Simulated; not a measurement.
# How fast states decay through CsNaAg2O4

Aim: relax a made-up compound, CsNaAg2O4, and see how good a tunnel barrier it would be. It is built by putting Na for part of the Cs in the CsAgO2 structure of space group Cmcm, with the volume rescaled by atomic radii. The parent structure comes from the Materials Project.

Main program and level: unnamed code; PBE DFT, plane waves, PAW files, in the first sound run; inputs show where later runs differ.

The structure was built from a prototype and need not be the compound's stable phase.

**1. The starting structure**

The structure is orthorhombic, space group Amm2 (No. 38). Conventional cell: a = 5.650 Å, b = 4.886 Å, c = 11.966 Å, α = 90.00°, β = 90.00°, γ = 90.00°. Nearest to Cs lie 6 O at 2.80 to 3.00 Å. Nearest to Na lie 6 O at 2.80 to 3.00 Å. Nearest to Ag lie 4 O at 1.90 Å. Ag has 4 O at 1.90 Å nearest. O has 2 Ag at 1.90 Å and 1 Na at 2.80 Å and 2 Cs at 3.00 Å nearest. O has 2 Ag at 1.90 Å and 1 Cs at 2.80 Å and 2 Na at 3.00 Å nearest. It derives from CsAgO2. Na for part of the Cs in the CsAgO2 structure of space group Cmcm. Farther neighbours and most contacts between anions are not listed.

Coordinates:

```cif
data_structure
_symmetry_space_group_name_H-M 'P 1'
_symmetry_Int_Tables_number 1
_cell_length_a 6.4626
_cell_length_b 6.4626
_cell_length_c 5.6502
_cell_angle_alpha 90.000
_cell_angle_beta 90.000
_cell_angle_gamma 135.579
_cell_volume 165.17
loop_
_atom_site_label
_atom_site_type_symbol
_atom_site_fract_x
_atom_site_fract_y
_atom_site_fract_z
_atom_site_occupancy
Cs1 Cs 0.69378 0.30622 0.75000 1
Na2 Na 0.30622 0.69378 0.25000 1
Ag3 Ag 0.00254 0.99746 0.25000 1
Ag4 Ag 0.99746 0.00254 0.75000 1
O5 O 0.10588 0.89412 0.50516 1
O6 O 0.89412 0.10588 0.00516 1
O7 O 0.89412 0.10588 0.49484 1
O8 O 0.10588 0.89412 0.99484 1
```

**2. Relaxing the new crystal**

The substituted atoms don't fit the parent's cell, so cell and atoms relax together. A small smearing keeps the run stable in case the gap closes on the way.

The input, input.yaml:

```yaml
crystal:
  lattice:
    - [2.4429206757, -5.9830901021, 0.0]
    - [2.4429206757, 5.9830901021, 0.0]
    - [0.0, 0.0, 5.6502254961]
  atoms:
    - { symbol: Cs, position: [0.69378353, 0.30621647, 0.75] }
    - { symbol: Na, position: [0.30621647, 0.69378353, 0.25] }
    - { symbol: Ag, position: [0.00254102, 0.99745898, 0.25] }
    - { symbol: Ag, position: [0.99745898, 0.00254102, 0.75] }
    - { symbol: O, position: [0.10587514, 0.89412486, 0.50515639] }
    - { symbol: O, position: [0.89412486, 0.10587514, 0.00515639] }
    - { symbol: O, position: [0.89412486, 0.10587514, 0.49484361] }
    - { symbol: O, position: [0.10587514, 0.89412486, 0.99484361] }
kpoints:
  mp_grid: { grid: [6, 6, 4] }
scf:
  occupations: { method: gaussian, width: 0.03 }
hamiltonian:
  xc: pbe
output:
  forces: true
  stress: true
relax:
  f_tol: 0.02
  max_steps: 60
  cell: {}
```

Run with:

```
$ dft run input.yaml --threads 2 --pin off --max-ram 4096MiB --backend cpu --events-out ev --progress --plain --runs-dir out
```

Numbers of over 12 decimals in the logs are rounded to 6 here.

The program printed:

```text
Engine: dft, x86_64-unknown-linux-gnu
Pseudopotentials: kind: paw
Pseudopotential: Cs, paw, valence charge 9, recommended cutoff 420 eV (normal), Cs.paw
Pseudopotential: Na, paw, valence charge 9, recommended cutoff 420 eV (normal), Na.paw
Pseudopotential: Ag, paw, valence charge 19, recommended cutoff 420 eV (normal), Ag.paw
Pseudopotential: O, paw, valence charge 6, recommended cutoff 420 eV (normal), O.paw
Functional definition: PBE
  parameter kappa = 0.804
  parameter beta = 0.066725
  exchange = pbe_x(kappa = kappa, mu = beta*pi^2/3)
  correlation = pbe_c(beta = beta)
Crystal: 8 atoms, lattice volume = 165.170 Å³
Basis set: ecut = 420 eV, 3249 PW (Γ), exchange–correlation on 90×90×80 points (8 copies of the dense FFT grid, shifted against one another)
Bands: 48, of which v1, the nominal top of the filled ones, is band 40 counted from 1 (39 counted from 0)
Symmetry: 4 space group operations
Space group: Amm2 (ITA 38), of the structure as read, at distance tolerance 5.5e-5 Å
k-points: 39 of 144 (time reversal used)
Non-local potential: Cs, projectors of the file, l = 0: 3, l = 1: 2, l = 2: 2, l = 3: 2
Non-local potential: Na, projectors of the file, l = 0: 3, l = 1: 2, l = 2: 1
Non-local potential: Ag, projectors of the file, l = 0: 3, l = 1: 2, l = 2: 2, l = 3: 1
Non-local potential: O, projectors of the file, l = 0: 2, l = 1: 2, l = 2: 1
PAW form: soft (Blöchl's): semilocal exchange-correlation on the pseudo side does not see the compensation charge
PAW one-centre angular grid: Cs, 194 points (default); XC on 64 Gauss nodes
PAW one-centre angular grid: Na, 110 points (default); XC on 64 Gauss nodes
PAW one-centre angular grid: Ag, 590 points (default); XC on 64 Gauss nodes
PAW one-centre angular grid: O, 110 points (default); XC on 64 Gauss nodes
Initial density: superposition of atomic densities (neutral atoms: chi_scale 0, normalization atom), corrected by the library's trained network
Initial wavefunctions: pseudopotential atomic-orbital guess
Functional: x = pbe(κ = 0.804, μ = 0.219515), c = pbe(β = 0.066725)
SCF iter   1: F=—  HF=-24601.834615 eV  |F-HF|=—  |Δ(HF+E_count)|=         —  Δρ=4.66e-3  dr2=1.84e-2  ethr=1.77e-3  ⟨swp⟩=6.5  Hψ=7294  notcnv=0  defer=4
preconditioner: auto → Resta (q_TF=auto, 2.418 Å⁻¹)  ε∞=4.0  [insulator: Δε(μ)=1.369 eV  Ē_g=13.063 eV  σ=0.030 eV  W_gap=1.00  n_scr=40 (ndim 8)  ℏωp=22.8 eV  f_vac=0.276  D(μ)=0.00/eV (n_scr^D=0)  ε∞_Penn≈4.0]
SCF iter   2: F=—  HF=-24601.836096 eV  |F-HF|=—  |Δ(HF+E_count)|=   1.48e-3  Δρ=2.36e-3  dr2=4.52e-3  ethr=2.30e-5  ⟨swp⟩=2.0  Hψ=3423  notcnv=0  defer=117
SCF iter   3: F=—  HF=-24601.836541 eV  |F-HF|=—  |Δ(HF+E_count)|=   4.45e-4  Δρ=1.31e-3  dr2=2.33e-3  ethr=5.65e-6  ⟨swp⟩=2.0  Hψ=3000  notcnv=0  defer=117
SCF iter   4: F=—  HF=-24601.836732 eV  |F-HF|=—  |Δ(HF+E_count)|=   1.91e-4  Δρ=4.79e-4  dr2=3.33e-4  ethr=2.91e-6  ⟨swp⟩=2.0  Hψ=2308  notcnv=0  defer=117
SCF iter   5: F=—  HF=-24601.836766 eV  |F-HF|=—  |Δ(HF+E_count)|=   3.32e-5  Δρ=1.64e-4  dr2=5.41e-5  ethr=4.16e-7  ⟨swp⟩=2.1  Hψ=2437  notcnv=0  defer=117
SCF iter   6: F=—  HF=-24601.836756 eV  |F-HF|=—  |Δ(HF+E_count)|=   9.81e-6  Δρ=6.56e-5  dr2=8.96e-6  ethr=6.76e-8  ⟨swp⟩=2.0  Hψ=2735  notcnv=0  defer=117
SCF iter   7: F=—  HF=-24601.836760 eV  |F-HF|=—  |Δ(HF+E_count)|=   3.73e-6  Δρ=2.84e-5  dr2=1.48e-6  ethr=1.12e-8  ⟨swp⟩=2.0  Hψ=2679  notcnv=0  defer=117
SCF iter   8: F=—  HF=-24601.836761 eV  |F-HF|=—  |Δ(HF+E_count)|=   9.73e-7  Δρ=1.25e-5  dr2=2.44e-7  ethr=1.85e-9  ⟨swp⟩=2.0  Hψ=2686  notcnv=0  defer=117
SCF iter   9: F=-24601.836761 eV  HF=-24601.836761 eV  |F-HF|=2.23e-8  |Δ(HF+E_count)|=   1.13e-7  Δρ=4.71e-6  dr2=3.84e-8  ethr=1.25e-10  ⟨swp⟩=4.0  Hψ=6226  notcnv=0
SCF 1 converged in 9 iterations: F = -24601.836761 eV  dr2 = 3.84e-8
  greatest PAW one-centre occupation: 1.001 electrons in one spin orbital (limit 2), on the Ag atom at site 2 (counted from 0), in its partial waves of l = 0
relax step   1: F+E_penalty+E_count = -24601.83676067 eV  Δ(F+E_penalty+E_count) = +0.000e0 eV  max|allowed force component| = 2.949e0 eV/Å  Δτ_max = 0.0000 Å  P = +11.932 GPa  Ω = 165.170 Å³  (9 SCF iters, dr2 threshold 1.00e-7 eV, accepted)
Crystal: 8 atoms, lattice volume = 175.084 Å³
Basis set: ecut = 420 eV, 3395 PW (Γ), exchange–correlation on 90×90×80 points (8 copies of the dense FFT grid, shifted against one another)
Initial density: handed on by an earlier stage of this run
Initial wavefunctions: those handed on with the density
iter 1 solved again at ethr=5.62e-4 eV; its pass at ethr=3.10e-3 eV (dr2=4.49e-1 eV) is discarded
SCF iter   1: F=—  HF=-24602.839801 eV  |F-HF|=—  |Δ(HF+E_count)|=         —  Δρ=1.77e-2  dr2=4.51e-1  ethr=5.62e-4  ⟨swp⟩=1.6  Hψ=8276  notcnv=0
preconditioner: auto → Resta (q_TF=auto, 2.394 Å⁻¹)  ε∞=4.0  [insulator: Δε(μ)=0.863 eV  Ē_g=12.691 eV  σ=0.030 eV  W_gap=1.00  n_scr=44 (ndim 8)  ℏωp=22.1 eV  f_vac=0.291  D(μ)=0.00/eV (n_scr^D=0)  ε∞_Penn≈4.0]
SCF iter   2: F=—  HF=-24602.763827 eV  |F-HF|=—  |Δ(HF+E_count)|=   7.60e-2  Δρ=9.13e-3  dr2=1.03e-1  ethr=5.62e-4  ⟨swp⟩=2.1  Hψ=3205  notcnv=0
SCF iter   3: F=—  HF=-24602.744658 eV  |F-HF|=—  |Δ(HF+E_count)|=   1.92e-2  Δρ=3.95e-3  dr2=1.92e-2  ethr=1.29e-4  ⟨swp⟩=2.5  Hψ=3362  notcnv=0  defer=115
SCF iter   4: F=—  HF=-24602.742094 eV  |F-HF|=—  |Δ(HF+E_count)|=   2.56e-3  Δρ=2.87e-3  dr2=1.64e-2  ethr=2.40e-5  ⟨swp⟩=2.0  Hψ=3163  notcnv=0  defer=115
SCF iter   5: F=—  HF=-24602.739819 eV  |F-HF|=—  |Δ(HF+E_count)|=   2.27e-3  Δρ=5.34e-4  dr2=5.48e-4  ethr=2.05e-5  ⟨swp⟩=2.0  Hψ=2228  notcnv=0  defer=115
SCF iter   6: F=—  HF=-24602.739898 eV  |F-HF|=—  |Δ(HF+E_count)|=   7.89e-5  Δρ=2.49e-4  dr2=1.05e-4  ethr=6.85e-7  ⟨swp⟩=2.2  Hψ=2794  notcnv=0  defer=115
SCF iter   7: F=—  HF=-24602.739978 eV  |F-HF|=—  |Δ(HF+E_count)|=   8.04e-5  Δρ=6.45e-5  dr2=9.45e-6  ethr=1.32e-7  ⟨swp⟩=2.0  Hψ=2793  notcnv=0  defer=115
SCF iter   8: F=—  HF=-24602.739993 eV  |F-HF|=—  |Δ(HF+E_count)|=   1.47e-5  Δρ=2.08e-5  dr2=1.11e-6  ethr=1.18e-8  ⟨swp⟩=2.0  Hψ=2644  notcnv=0  defer=115
SCF iter   9: F=-24602.739994 eV  HF=-24602.739994 eV  |F-HF|=4.24e-7  |Δ(HF+E_count)|=   1.20e-6  Δρ=2.03e-5  dr2=7.65e-7  ethr=1.00e-9  ⟨swp⟩=4.0  Hψ=6209  notcnv=0
SCF 2 converged in 9 iterations: F = -24602.739994 eV  dr2 = 7.65e-7
relax step   2: F+E_penalty+E_count = -24602.73999384 eV  Δ(F+E_penalty+E_count) = -9.032e-1 eV  max|allowed force component| = 1.185e0 eV/Å  Δτ_max = 0.1528 Å  P = +3.131 GPa  Ω = 175.084 Å³  energy of the carried Pulay correction = -1.916e-2 eV  (9 SCF iters, dr2 threshold 8.00e-7 eV, accepted)
[...]
SCF 3 converged in 8 iterations: F = -24602.902780 eV  dr2 = 4.10e-7
relax step   3: F+E_penalty+E_count = -24602.90278033 eV  Δ(F+E_penalty+E_count) = -1.628e-1 eV  max|allowed force component| = 2.329e-1 eV/Å  Δτ_max = 0.0832 Å  P = +1.031 GPa  Ω = 172.551 Å³  energy of the carried Pulay correction = -1.437e-2 eV  (8 SCF iters, dr2 threshold 8.00e-7 eV, accepted)
[... from here on, the SCF cycles and remarks between the steps are left out ...]
relax step   4: F+E_penalty+E_count = -24602.91805043 eV  Δ(F+E_penalty+E_count) = -1.527e-2 eV  max|allowed force component| = 2.418e-1 eV/Å  Δτ_max = 0.1826 Å  P = -0.021 GPa  Ω = 176.259 Å³  energy of the carried Pulay correction = -2.136e-2 eV  (9 SCF iters, dr2 threshold 8.00e-7 eV, accepted)
relax step   5: F+E_penalty+E_count = -24602.92264596 eV  Δ(F+E_penalty+E_count) = -4.596e-3 eV  max|allowed force component| = 4.964e-2 eV/Å  Δτ_max = 0.0618 Å  P = -0.073 GPa  Ω = 177.145 Å³  energy of the carried Pulay correction = -2.301e-2 eV  (7 SCF iters, dr2 threshold 8.00e-7 eV, accepted)
relax step   6: F+E_penalty+E_count = -24602.92425632 eV  Δ(F+E_penalty+E_count) = -1.610e-3 eV  max|allowed force component| = 5.139e-2 eV/Å  Δτ_max = 0.0130 Å  P = +0.066 GPa  Ω = 176.896 Å³  energy of the carried Pulay correction = -2.254e-2 eV  (8 SCF iters, dr2 threshold 1.54e-7 eV, accepted)
relax step   7: F+E_penalty+E_count = -24602.92303176 eV  Δ(F+E_penalty+E_count) = +1.225e-3 eV  max|allowed force component| = 1.239e-2 eV/Å  Δτ_max = 0.0095 Å  P = +0.021 GPa  Ω = 177.986 Å³  energy of the carried Pulay correction = -2.456e-2 eV  (8 SCF iters, dr2 threshold 1.65e-7 eV, accepted)
relax step   8: F+E_penalty+E_count = -24602.96293958 eV  Δ(F+E_penalty+E_count) = -3.991e-2 eV  max|allowed force component| = 1.194e-2 eV/Å  Δτ_max = 0.0000 Å  P = +0.353 GPa  Ω = 177.986 Å³  stress off target by 5.51e-1 GPa  SCF on the basis re-selected at this cell (its energy is not comparable with the rows above)  (10 SCF iters)
relax step   9: F+E_penalty+E_count = -24602.96115615 eV  Δ(F+E_penalty+E_count) = +1.783e-3 eV  max|allowed force component| = 1.392e-2 eV/Å  Δτ_max = 0.0124 Å  P = +0.062 GPa  Ω = 180.340 Å³  energy of the carried Pulay correction = -4.918e-3 eV  (7 SCF iters, dr2 threshold 7.58e-7 eV, accepted)
relax step  10: F+E_penalty+E_count = -24602.95981200 eV  Δ(F+E_penalty+E_count) = +1.344e-3 eV  max|allowed force component| = 4.339e-3 eV/Å  Δτ_max = 0.0062 Å  P = +0.009 GPa  Ω = 181.039 Å³  energy of the carried Pulay correction = -6.560e-3 eV  (8 SCF iters, dr2 threshold 2.88e-8 eV, accepted)
relax step  11: F+E_penalty+E_count = -24602.96700064 eV  Δ(F+E_penalty+E_count) = -7.189e-3 eV  max|allowed force component| = 4.262e-3 eV/Å  Δτ_max = 0.0000 Å  P = +0.036 GPa  Ω = 181.039 Å³  stress off target by 8.77e-2 GPa  SCF on the basis re-selected at this cell (its energy is not comparable with the rows above)  (9 SCF iters)
relax step  12: F+E_penalty+E_count = -24602.96567488 eV  Δ(F+E_penalty+E_count) = +1.326e-3 eV  max|allowed force component| = 3.152e-3 eV/Å  Δτ_max = 0.0061 Å  P = +0.001 GPa  Ω = 181.780 Å³  energy of the carried Pulay correction = -1.635e-3 eV  (9 SCF iters, dr2 threshold 1.92e-8 eV, accepted)
iter 1 solved again at ethr=2.35e-7 eV; its pass at ethr=3.10e-3 eV (dr2=1.88e-4 eV) is discarded
SCF iter   1: F=—  HF=-24602.966625 eV  |F-HF|=—  |Δ(HF+E_count)|=         —  Δρ=7.80e-5  dr2=5.92e-7  ethr=2.35e-7  ⟨swp⟩=3.0  Hψ=11964  notcnv=0
preconditioner: auto → Resta (q_TF=auto, 2.379 Å⁻¹)  ε∞=4.0  [insulator: Δε(μ)=0.763 eV  Ē_g=12.420 eV  σ=0.030 eV  W_gap=1.00  n_scr=44 (ndim 8)  ℏωp=21.7 eV  f_vac=0.307  D(μ)=0.00/eV (n_scr^D=0)  ε∞_Penn≈4.0]
SCF iter   2: F=—  HF=-24602.967188 eV  |F-HF|=—  |Δ(HF+E_count)|=   5.64e-4  Δρ=3.93e-5  dr2=1.79e-7  ethr=7.40e-10  ⟨swp⟩=2.1  Hψ=3083  notcnv=0
SCF iter   3: F=—  HF=-24602.967363 eV  |F-HF|=—  |Δ(HF+E_count)|=   1.74e-4  Δρ=1.29e-5  dr2=6.73e-8  ethr=2.24e-10  ⟨swp⟩=2.0  Hψ=3081  notcnv=0
SCF iter   4: F=—  HF=-24602.967378 eV  |F-HF|=—  |Δ(HF+E_count)|=   1.49e-5  Δρ=1.66e-6  dr2=3.88e-9  ethr=8.41e-11  ⟨swp⟩=2.1  Hψ=2843  notcnv=0
SCF iter   5: F=—  HF=-24602.967378 eV  |F-HF|=—  |Δ(HF+E_count)|=   6.45e-8  Δρ=1.01e-6  dr2=2.20e-9  ethr=4.85e-12  ⟨swp⟩=2.1  Hψ=2789  notcnv=0
SCF iter   6: F=—  HF=-24602.967378 eV  |F-HF|=—  |Δ(HF+E_count)|=  9.60e-10  Δρ=2.93e-7  dr2=1.91e-10  ethr=2.75e-12  ⟨swp⟩=1.4  Hψ=1887  notcnv=0
SCF iter   7: F=-24602.967378 eV  HF=-24602.967378 eV  |F-HF|=4.73e-11  |Δ(HF+E_count)|=   2.04e-9  Δρ=7.58e-8  dr2=2.81e-11  ethr=1.00e-12  ⟨swp⟩=4.0  Hψ=6196  notcnv=0
SCF 13 converged in 7 iterations: F = -24602.967378 eV  dr2 = 2.81e-11
relax step  13: F+E_penalty+E_count = -24602.96737798 eV  Δ(F+E_penalty+E_count) = -1.703e-3 eV  max|allowed force component| = 3.156e-3 eV/Å  Δτ_max = 0.0000 Å  P = +0.005 GPa  Ω = 181.780 Å³  stress off target by 3.15e-2 GPa  SCF on the basis re-selected at this cell (its energy is not comparable with the rows above)  (7 SCF iters)
basis re-selected at this cell: Δ(F+E_penalty+E_count) = -1.703e-3 eV, ΔP = +0.004 GPa vs the last step (what re-selecting the basis moved, of the pressure what is left beyond the Pulay correction that the steps carried, after the strain that the cell walked since its last selection, with what the two solves' SCF thresholds leave and, on support functions, any second-order correction that the steps lacked; it is no m [...]
SCF converged after 7 iterations
Free energy (F): -24602.967378 eV
Harris-Foulkes:  -24602.967378 eV  (|F-HF|=4.73e-11)
Internal energy: -24602.967378 eV  (E = F + TS)
E sigma→0 (E₀):  -24602.967378 eV
Fermi energy:    4.402423 eV
--- Per-component energies (eV) ---
  E_band       = -1283.166679
  E_kinetic    = 2003.689443
  E_local      = -12683.040176  (includes V_loc(G=0)·N_el)
  E_nonlocal   = 494.764517
  E_hartree    = 5466.510349
  E_xc         = -876.232971
  E_vxc        = -1020.113660  (∫ρ·V_xc dr)
  E_paw        = -13756.669123  (= ΣΔE_a)
  E_vpaw       = -1011.497582  (= ΣTr[D̂ρ^β])
  E_aug_tail   = 0.010260  (compensation charges beyond the density's cutoff)
  E_ewald      = -5251.999677
  E_smearing   = -0.000000  (= −TS)
  E_closure    = 0.000000  (closes the sum)
  Σ components = -24602.967378   (vs F -24602.967378, Δ=0.00e0)
--- Forces (eV/Å), atoms counted from 1 ---
  atom   1  Cs    -0.00000000     0.00229815    -0.00000000
  atom   2  Na     0.00000000    -0.00052837     0.00000000
  atom   3  Ag    -0.00000000    -0.00124373    -0.00000000
  atom   4  Ag    -0.00000000    -0.00315480    -0.00000000
  atom   5  O     -0.00000000     0.00215192     0.00051483
  atom   6  O     -0.00000000    -0.00083473     0.00115904
  atom   7  O     -0.00000000    -0.00083473    -0.00115904
  atom   8  O     -0.00000000     0.00215192    -0.00051483
  max |Σ_I F_I| component: 5.64e-6 eV/Å
--- Stress (GPa, compression-positive) ---
        0.031461      -0.000000       0.000000
       -0.000000      -0.013698      -0.000000
        0.000000      -0.000000      -0.001681
  P = ⅓ Tr σ = 0.0054 GPa (0.054 kbar)
--- Relaxed structure (10 steps of the walk, 10 accepted, 3 SCFs on fresh bases) ---
  F+E_penalty+E_count = -24602.96737798 eV   max|allowed force component| = 3.156e-3 eV/Å   (the final SCF, on the basis selected at the relaxed cell)
  cell:  # Å, volume = 181.7804 Å³
    - [2.515478, -6.027640, -1.2289338507350298e-17]
    - [2.515478, 6.027640, -1.2289338507350264e-17]
    - [-2.842398218457801e-17, 0, 5.994450]
  atoms:
    - { symbol: Cs, position: [0.696943, 0.303057, 0.75] }
    - { symbol: Na, position: [0.273415, 0.726585, 0.25] }
    - { symbol: Ag, position: [0.00542233, 0.994578, 0.25] }
    - { symbol: Ag, position: [1.003228, -0.00322784, 0.75] }
    - { symbol: O, position: [0.117720, 0.882280, 0.498686] }
    - { symbol: O, position: [0.892776, 0.107224, 0.004696] }
    - { symbol: O, position: [0.892776, 0.107224, 0.495304] }
    - { symbol: O, position: [0.117720, 0.882280, 1.001314] }
```

Elapsed: 3.9 min, on 2 threads of Intel Xeon Platinum 8259CL at 2.50GHz (Skylake/Cascade Lake), shared host; peak memory 0.73 GiB.

The steps of the relaxation:

| step | energy less that of the first step (eV) | largest force component (eV/Å) | pressure (GPa) | volume (Å³) |
| --- | --- | --- | --- | --- |
| 1 | 0.0000 | 2.9492 | 11.93 | 165.17 |
| 2 | -0.9032 | 1.1854 | 3.13 | 175.08 |
| 3 | -1.0660 | 0.2329 | 1.03 | 172.55 |
| 4 | -1.0813 | 0.2418 | -0.02 | 176.26 |
| 5 | -1.0859 | 0.0496 | -0.07 | 177.15 |
| 6 | -1.0875 | 0.0514 | 0.07 | 176.90 |
| 7 | -1.0863 | 0.0124 | 0.02 | 177.99 |
| 8* | -1.1262 | 0.0119 | 0.35 | 177.99 |
| 9 | -1.1244 | 0.0139 | 0.06 | 180.34 |
| 10 | -1.1231 | 0.0043 | 0.01 | 181.04 |
| 11* | -1.1302 | 0.0043 | 0.04 | 181.04 |
| 12 | -1.1289 | 0.0032 | 0.00 | 181.78 |
| 13* | -1.1306 | 0.0032 | 0.01 | 181.78 |

Relaxation steps marked * repeat the geometry before them on a plane-wave basis chosen anew for their cell, so energy and pressure can jump there.

The run keeps the 4 symmetry operations that it works with, so distortions that break them were not tested.

| conventional cell, symmetrised | before | after | change |
| --- | --- | --- | --- |
| a (Å) | 5.650 | 5.994 | +6.1 % |
| b (Å) | 4.886 | 5.031 | +3.0 % |
| c (Å) | 11.966 | 12.055 | +0.7 % |
| volume (Å³/atom) | 20.65 | 22.72 | +10.1 % |

The atoms that moved most (Å, as changes of fractional coordinates times the final cell):

| atom | dx | dy | dz | length |
| --- | --- | --- | --- | --- |
| Na2 | 0.000 | 0.395 | 0.000 | 0.395 |
| O5 | 0.000 | -0.143 | -0.039 | 0.148 |
| O8 | 0.000 | -0.143 | 0.039 | 0.148 |
| Ag4 | 0.000 | -0.070 | 0.000 | 0.070 |
| Cs1 | 0.000 | -0.038 | 0.000 | 0.038 |
| Ag3 | 0.000 | -0.035 | 0.000 | 0.035 |
| O6 | 0.000 | 0.016 | -0.003 | 0.016 |
| O7 | 0.000 | 0.016 | 0.003 | 0.016 |

This step gave:

* free energy: -24602.9674 eV
* Fermi energy: 4.402 eV
* pressure: 0.005361 GPa

The largest force component on a free atom ends at 0.0032 eV/Å.

(Continued in part 2 of 4.)

[Logs are printed without paths, hosts, clocks, repeated set-up lines and the standing remarks that a program may print on its own settings, such as how far it seeks lower states.]

[Hosts, paths, dates, database ids (printed as entryN), source tags and the programs' standing remarks are cut or masked in the printed files.]
